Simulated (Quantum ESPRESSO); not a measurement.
# 1T-SnI2, 2 layers, AA stacking, stepped through the field along the normal, part 2 of 4

Aim: how the results for 1T-SnI2, 2 layers, AA stacking change with the field along the normal.

Quantum ESPRESSO 7.5; plane-wave DFT, PBE, GBRV ultrasoft pseudopotentials.

So far. Step 2 (Variable-cell relaxation of the reference):  The last row is no step: it is a fresh SCF in the final cell with a new plane-wave basis, +53 meV from the row before, a sign that the cell is biased by the basis (Pulay stress).

### Step 3. Self-consistent run, 0 V/Å

The self-consistent run of this member.

Level of this step: plane-wave DFT, PBE, GBRV ultrasoft pseudopotentials (Quantum ESPRESSO 7.5).

m0.scf.in reads:

```
&control
  prefix = 'm0.scf'
  outdir = './out'
  pseudo_dir = './pseudo'
  calculation = 'scf'
  tprnfor = .true.
  tefield = .true.
  dipfield = .true.
/
&system
  ibrav = 0
  nat = 6
  ntyp = 2
  ecutwfc = 40
  ecutrho = 200
  occupations = 'smearing'
  smearing = 'fd'
  degauss = 0.002
  edir = 3
  emaxpos = 0.97
  eopreg = 0.04
  eamp = 0.0
  nbnd = 34
/
&electrons
  conv_thr = 1e-09
  mixing_beta = 0.4
  electron_maxstep = 120
  mixing_mode = 'plain'
/
ATOMIC_SPECIES
  I   126.9045  i_pbe_v1.uspp.F.UPF
  Sn  118.7100  sn_pbe_v1.4.uspp.F.UPF
CELL_PARAMETERS angstrom
  4.41820882500000 0.00000000000000 0.00000000000000
  -2.20910441200000 3.82628108100000 0.00000000000000
  0.00000000000000 0.00000000000000 23.77770876400000
ATOMIC_POSITIONS crystal
  I   0.666666666700 0.333333333300 0.270734707100
  Sn  0.000000000000 0.000000000000 0.350836921900
  I   0.333333333300 0.666666666700 0.430839888000
  I   0.666666666700 0.333333333300 0.569160112000
  Sn  0.000000000000 0.000000000000 0.649163078100
  I   0.333333333300 0.666666666700 0.729265292900
K_POINTS automatic
  6 6 1 0 0 0
```

Launch:

```console
OMP_NUM_THREADS=1 mpirun -n 4 pw.x -nk 2 -in m0.scf.in > m0.scf.out
```

Log:

```text
[banner, memory and clock lines left out]
Program PWSCF v.7.5 starts
[citation notice left out]

[...]
bravais-lattice index     =            0
     lattice parameter (alat)  =       8.3492  a.u.
     unit-cell volume          =    2712.6247 (a.u.)^3
     number of atoms/cell      =            6
     number of atomic types    =            2
     number of electrons       =        56.00
     number of Kohn-Sham states=           34
     kinetic-energy cutoff     =      40.0000  Ry
     charge density cutoff     =     200.0000  Ry
     scf convergence threshold =      1.0E-09
     mixing beta               =       0.4000
     number of iterations used =            8  plain     mixing
     Exchange-correlation=  SLA  PW   PBX  PBC
                           (   1   4   3   4   0   0   0)

[...]
PseudoPot. # 1 for I  read from file:
     ./pseudo/i_pbe_v1.uspp.F.UPF
     Pseudo is Ultrasoft + core correction, Zval =  7.0
     Generated by new atomic code, or converted to UPF format
     Using radial grid of  893 points,  6 beta functions with:
                l(1) =   0
                l(2) =   0
                l(3) =   1
                l(4) =   1
                l(5) =   2
                l(6) =   2
     Q(r) pseudized with  8 coefficients,  rinner =    1.500   1.500   1.500
                                                       1.500   1.500

     PseudoPot. # 2 for Sn read from file:
     ./pseudo/sn_pbe_v1.4.uspp.F.UPF
     Pseudo is Ultrasoft + core correction, Zval = 14.0
     Generated by new atomic code, or converted to UPF format
     Using radial grid of  891 points,  6 beta functions with:
                l(1) =   0
                l(2) =   0
                l(3) =   1
                l(4) =   1
                l(5) =   2
                l(6) =   2
     Q(r) pseudized with  8 coefficients,  rinner =    1.350   1.350   1.350
                                                       1.350   1.350

     atomic species   valence    mass     pseudopotential
     I                 7.00   126.90450     I ( 1.00)
     Sn               14.00   118.71000     Sn( 1.00)

     No symmetry found

[...]
number of k points=    20  Fermi-Dirac smearing, width (Ry)=  0.0020
[...]
Dense  grid:   129605 G-vectors     FFT dimensions: (  40,  40, 216)

     Smooth grid:    92749 G-vectors     FFT dimensions: (  36,  36, 192)

     Check: negative core charge=   -0.000002

     Initial potential from superposition of free atoms

     starting charge      53.9995, renormalised to      56.0000

     negative rho (up, down):  1.706E-04 0.000E+00

     Adding external electric field

     Computed dipole along edir(3) :
        Dipole                0.0000 Ry au,          0.0000 Debye
        Dipole field          0.0000 Ry au,

        Potential amp.       -0.0000 Ry
        Total length         43.1360 bohr

     Starting wfcs are   34 randomized atomic wfcs

     per-process dynamical memory:    76.2 Mb

     Self-consistent Calculation

     iteration #  1     ecut=    40.00 Ry     beta= 0.40
     Davidson diagonalization with overlap
     ethr =  1.00E-02,  avg # of iterations =  2.0

     Threshold (ethr) on eigenvalues was too large:
     Diagonalizing with lowered threshold

     Davidson diagonalization with overlap
     ethr =  9.46E-04,  avg # of iterations =  2.0

     negative rho (up, down):  9.146E-05 0.000E+00

     Adding external electric field

     Computed dipole along edir(3) :
        Dipole                0.0002 Ry au,          0.0004 Debye
        Dipole field          0.0000 Ry au,

        Potential amp.       -0.0001 Ry
        Total length         43.1360 bohr

     total energy              =    -581.23456178 Ry
     estimated scf accuracy    <       0.60280307 Ry

     iteration #  2     ecut=    40.00 Ry     beta= 0.40
[...]
negative rho (up, down):  6.353E-05 0.000E+00

[...]
Dipole                0.0002 Ry au,          0.0005 Debye
[...]
total energy              =    -581.29278387 Ry
     estimated scf accuracy    <       0.05479634 Ry

     iteration #  3     ecut=    40.00 Ry     beta= 0.40
[...]
negative rho (up, down):  5.264E-05 0.000E+00

[...]
Dipole               -0.0002 Ry au,         -0.0006 Debye
[...]
total energy              =    -581.30812447 Ry
     estimated scf accuracy    <       0.00620820 Ry

     iteration #  4     ecut=    40.00 Ry     beta= 0.40
[...]
negative rho (up, down):  5.179E-05 0.000E+00

[...]
Dipole                0.0006 Ry au,          0.0016 Debye
[...]
total energy              =    -581.30797527 Ry
     estimated scf accuracy    <       0.00311610 Ry

     iteration #  5     ecut=    40.00 Ry     beta= 0.40
[...]
negative rho (up, down):  5.351E-05 0.000E+00

[...]
Dipole               -0.0001 Ry au,         -0.0002 Debye
[...]
total energy              =    -581.30806211 Ry
     estimated scf accuracy    <       0.00503014 Ry

     iteration #  6     ecut=    40.00 Ry     beta= 0.40
[...]
negative rho (up, down):  5.450E-05 0.000E+00

[...]
Dipole                0.0003 Ry au,          0.0008 Debye
[...]
total energy              =    -581.30845933 Ry
     estimated scf accuracy    <       0.00022435 Ry

[...]
iteration # 10     ecut=    40.00 Ry     beta= 0.40
[...]
negative rho (up, down):  5.554E-05 0.000E+00

[...]
Dipole               -0.0000 Ry au,         -0.0001 Debye
[...]
total energy              =    -581.30855152 Ry
     estimated scf accuracy    <       0.00000025 Ry

     iteration # 11     ecut=    40.00 Ry     beta= 0.40
[...]
negative rho (up, down):  5.564E-05 0.000E+00

[...]
Dipole               -0.0000 Ry au,         -0.0000 Debye
[...]
total energy              =    -581.30855156 Ry
     estimated scf accuracy    <       0.00000002 Ry

     iteration # 12     ecut=    40.00 Ry     beta= 0.40
[...]
negative rho (up, down):  5.572E-05 0.000E+00

[...]
Dipole                0.0000 Ry au,          0.0000 Debye
[...]
total energy              =    -581.30855157 Ry
     estimated scf accuracy    <          4.2E-09 Ry

     iteration # 13     ecut=    40.00 Ry     beta= 0.40
[...]
negative rho (up, down):  5.583E-05 0.000E+00

[...]
Dipole                0.0000 Ry au,          0.0001 Debye
[...]
End of self-consistent calculation

          k = 0.0000 0.0000 0.0000 ( 11713 PWs)   bands (ev):

   -20.7746 -20.7746 -20.7745 -20.7745 -20.7682 -20.7681 -20.7659 -20.7659
   -20.7658 -20.7658 -12.3038 -12.1969 -11.8650 -11.7523  -5.9882  -5.8329
    -2.0175  -1.3997  -1.1324  -1.1324  -1.0472  -1.0472  -0.9262  -0.9262
    -0.8579  -0.8579  -0.4498   0.1667   2.2165   2.3690   3.0317   3.0317
     3.1154   3.1154

          k = 0.0000 0.1925 0.0000 ( 11623 PWs)   bands (ev):

   -20.7758 -20.7757 -20.7724 -20.7723 -20.7675 -20.7674 -20.7668 -20.7667
   -20.7661 -20.7660 -12.1864 -12.0861 -11.7913 -11.6911  -5.9980  -5.9040
    -2.2868  -1.9832  -1.8671  -1.6213  -1.5457  -1.4773  -1.3799  -1.0870
    -0.9414  -0.8299   0.0582   0.2095   2.6193   2.8440   3.1955   3.2492
     3.3498   3.3767

[...]
the Fermi energy is     1.3371 ev

!    total energy              =    -581.30855158 Ry
     estimated scf accuracy    <          3.6E-10 Ry
     smearing contrib. (-TS)   =      -0.00000000 Ry
     internal energy E=F+TS    =    -581.30855158 Ry

     The total energy is F=E-TS. E is the sum of the following terms:
     one-electron contribution =   -1151.93769057 Ry
     hartree contribution      =     595.47923878 Ry
     xc contribution           =    -279.46652472 Ry
     ewald contribution        =     254.61642494 Ry
     electric field correction =       0.00000000 Ry

     convergence has been achieved in  13 iterations

     negative rho (up, down):  5.583E-05 0.000E+00

     Forces acting on atoms (cartesian axes, Ry/au):

     atom    1 type  1   force =    -0.00000008   -0.00000011   -0.00343785
     atom    2 type  2   force =     0.00000019    0.00000031   -0.00120576
     atom    3 type  1   force =    -0.00000002   -0.00000006   -0.00010550
     atom    4 type  1   force =    -0.00000005   -0.00000009    0.00008728
     atom    5 type  2   force =     0.00000002    0.00000002    0.00124178
     atom    6 type  1   force =    -0.00000008   -0.00000007    0.00342005

     Total force =     0.005151     Total SCF correction =     0.000061

[...]
```

It took 59 s on 4 MPI ranks of Arm Neoverse V2, shared host; peak memory 0.82 GiB; 3.9 min of CPU time.

This step gave:

- free energy: -7909.1058 eV
- Fermi energy: 1.337 eV
- dipole along the normal: 2.08e-5 e·Å
- valence top, on the run's zero: 0.2095 eV
- conduction bottom, on the run's zero: 2.217 eV
- gap by band count: 2.007 eV

### Step 4. Electrostatic potential, 0 V/Å

plot_num = 11 writes the bare and Hartree potential, from which vacuum levels or, in a crystal, the mean potential are read.

m0.pot.in reads:

```
&inputpp
  prefix = 'm0.scf'
  outdir = './out'
  filplot = 'm0.pot.dat'
  plot_num = 11
/
```

Launch:

```console
OMP_NUM_THREADS=1 mpirun -n 4 pp.x -in m0.pot.in > m0.pot.out
```

Log:

```text
[banner, memory and clock lines left out]
Program POST-PROC v.7.5 starts

          URL

     ./out/m0.scf.save/

     IMPORTANT: XC functional enforced from input :
     Exchange-correlation= PBE
                           (   1   4   3   4   0   0   0)
     Any further DFT definition will be discarded
     Please, verify this is what you really want

     Check: negative core charge=   -0.000002

     negative rho (up, down):  5.583E-05 0.000E+00

     Adding external electric field

     Computed dipole along edir(3) :
        Dipole                0.0000 Ry au,          0.0001 Debye
        Dipole field          0.0000 Ry au,

        Potential amp.       -0.0000 Ry
        Total length         43.1360 bohr

     Calling punch_plot, plot_num =  11

     Adding external electric field

     Computed dipole along edir(3) :
        Dipole                0.0000 Ry au,          0.0001 Debye
        Dipole field          0.0000 Ry au,

        Potential amp.       -0.0000 Ry
        Total length         43.1360 bohr

     Writing data to file  m0.pot.dat
     Message from routine chdens:
     namelist plot not found or invalid, exiting
```

Elapsed: 1.1 s, on 4 MPI ranks; peak memory 0.13 GiB; 4.1 s of CPU time.

This step gave:

| Quantity | Value |
| --- | --- |
| slope of the potential below | -4.30e-5 eV/Å |
| lower vacuum line continued to the bottom atoms, over the valence top | 5.712 eV |
| vacuum level at the lower face over the valence top of the mesh | 5.712 eV |

The potential energy, planar mean oscillates, so the rows of the table below give means over windows of 1 Å about each position, cut where the curve ends. Its maxima inside the range that stand out by 2 % of the span (Å: eV): 7.4: -0.679, 9.2: -0.718, 11.9: 4.97, 14.5: -0.718, 16.4: -0.679. Its minima: 6.5: -9.30, 8.4: -7.25, 10.2: -9.36, 13.5: -9.36, 15.4: -7.25, 17.3: -9.30.

Electrostatic potential energy of an electron, with the sawtooth; zero at the highest filled level of the SCF mesh. The potential energy, planar mean by z; means over each step:

z (Å), potential energy, planar mean (eV) and a bar from the least value:
```
        0       5.71 ##############################
        1       5.71 ##############################
        2       5.71 ##############################
        3       5.71 ##############################
        4       5.66 ##############################
        5       4.76 ############################
        6      -4.41 ######
        7      -4.54 ######
        8      -4.90 #####
        9      -3.05 #########
       10      -7.00 
       11      -0.49 ###############
       12       4.59 ###########################
       13      -3.27 #########
       14      -5.38 ####
       15      -4.35 ######
       16      -3.52 ########
       17      -6.37 ##
       18      -1.61 #############
       19       5.22 #############################
       20       5.69 ##############################
       21       5.71 ##############################
       22       5.71 ##############################
       23       5.71 ##############################
```

(Continued in part 3 of 4.)

[Logs are printed without paths, hosts, clocks, repeated set-up lines and the standing remarks that a program may print on its own settings, such as how far it seeks lower states.]

[Hosts, paths, dates, database ids (printed as entryN), source tags and the programs' standing remarks are cut or masked in the printed files.]

[Maps of the electrostatic potential energy from the unnamed code leave out the sawtooth potential of an applied field or a dipole correction, so their vacuum need not be flat; planar profiles and work functions include it.]
